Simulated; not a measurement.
### Is Pt-Ti-Ti-Pt stack of (100) layers a stable metal?

The cell holds 4 atoms: 2 Pt and 2 Ti. Its edges and angles: a = 2.923 Å, b = 2.923 Å, c = 36.200 Å, α = 90.0°, β = 90.0°, γ = 90.0°. Vacuum lies along c.

```xyz
4
Lattice="2.9232 0.0000 0.0000 0.0000 2.9232 0.0000 0.0000 0.0000 36.1998" Properties=species:S:1:pos:R:3
Pt    0.0000    0.0000    6.0508
Ti    1.4616    1.4616    7.6016
Ti    0.0000    0.0000    9.5983
Pt    1.4616    1.4616   11.1491
```

```
method                                              : DFT PBEsol, scalar-relativistic, plane waves, PAW; PAW set soft_1
program                                             : unnamed code
settings of one run                                 : cutoff 420 eV, 6×6×1 k-mesh, Methfessel-Paxton occupations, smearing width 0.2 eV, 2×2×1 q-mesh, PAW set soft 1
cost                                                : 7 runs, 15 min in all on 4 threads of Arm Neoverse V1, shared host (the runs of this entry)
notes                                               : Values taken over the cell’s volume include its vacuum. The program’s warnings: eigensolver not converged, symmetry narrowed by fft grid and vibrations at or below zero. No spin–orbit coupling, which matters for Pt. The structure is a hand-built model. The structure was built by hand as an ordered model, and its stability against other phases was not tested.
phonon run of the rows without a label of their own : PBEsol, q 2×2×1, k 6×6×1
softest mode on the q mesh                          : 53.1 cm⁻¹ at q = (0, 0.5, 0)
highest frequency, solved or plainly interpolated   : 351 cm⁻¹
```

No coupling constant or resistivity was obtained: the scattering run stopped at an imaginary mode. Spin–orbit coupling, left out here, matters for Pt.

[Logs are printed without paths, hosts, clocks, repeated set-up lines and the standing remarks that a program may print on its own settings, such as how far it seeks lower states.]

[Hosts, paths, dates, database ids (printed as entryN), source tags and the programs' standing remarks are cut or masked in the printed files.]
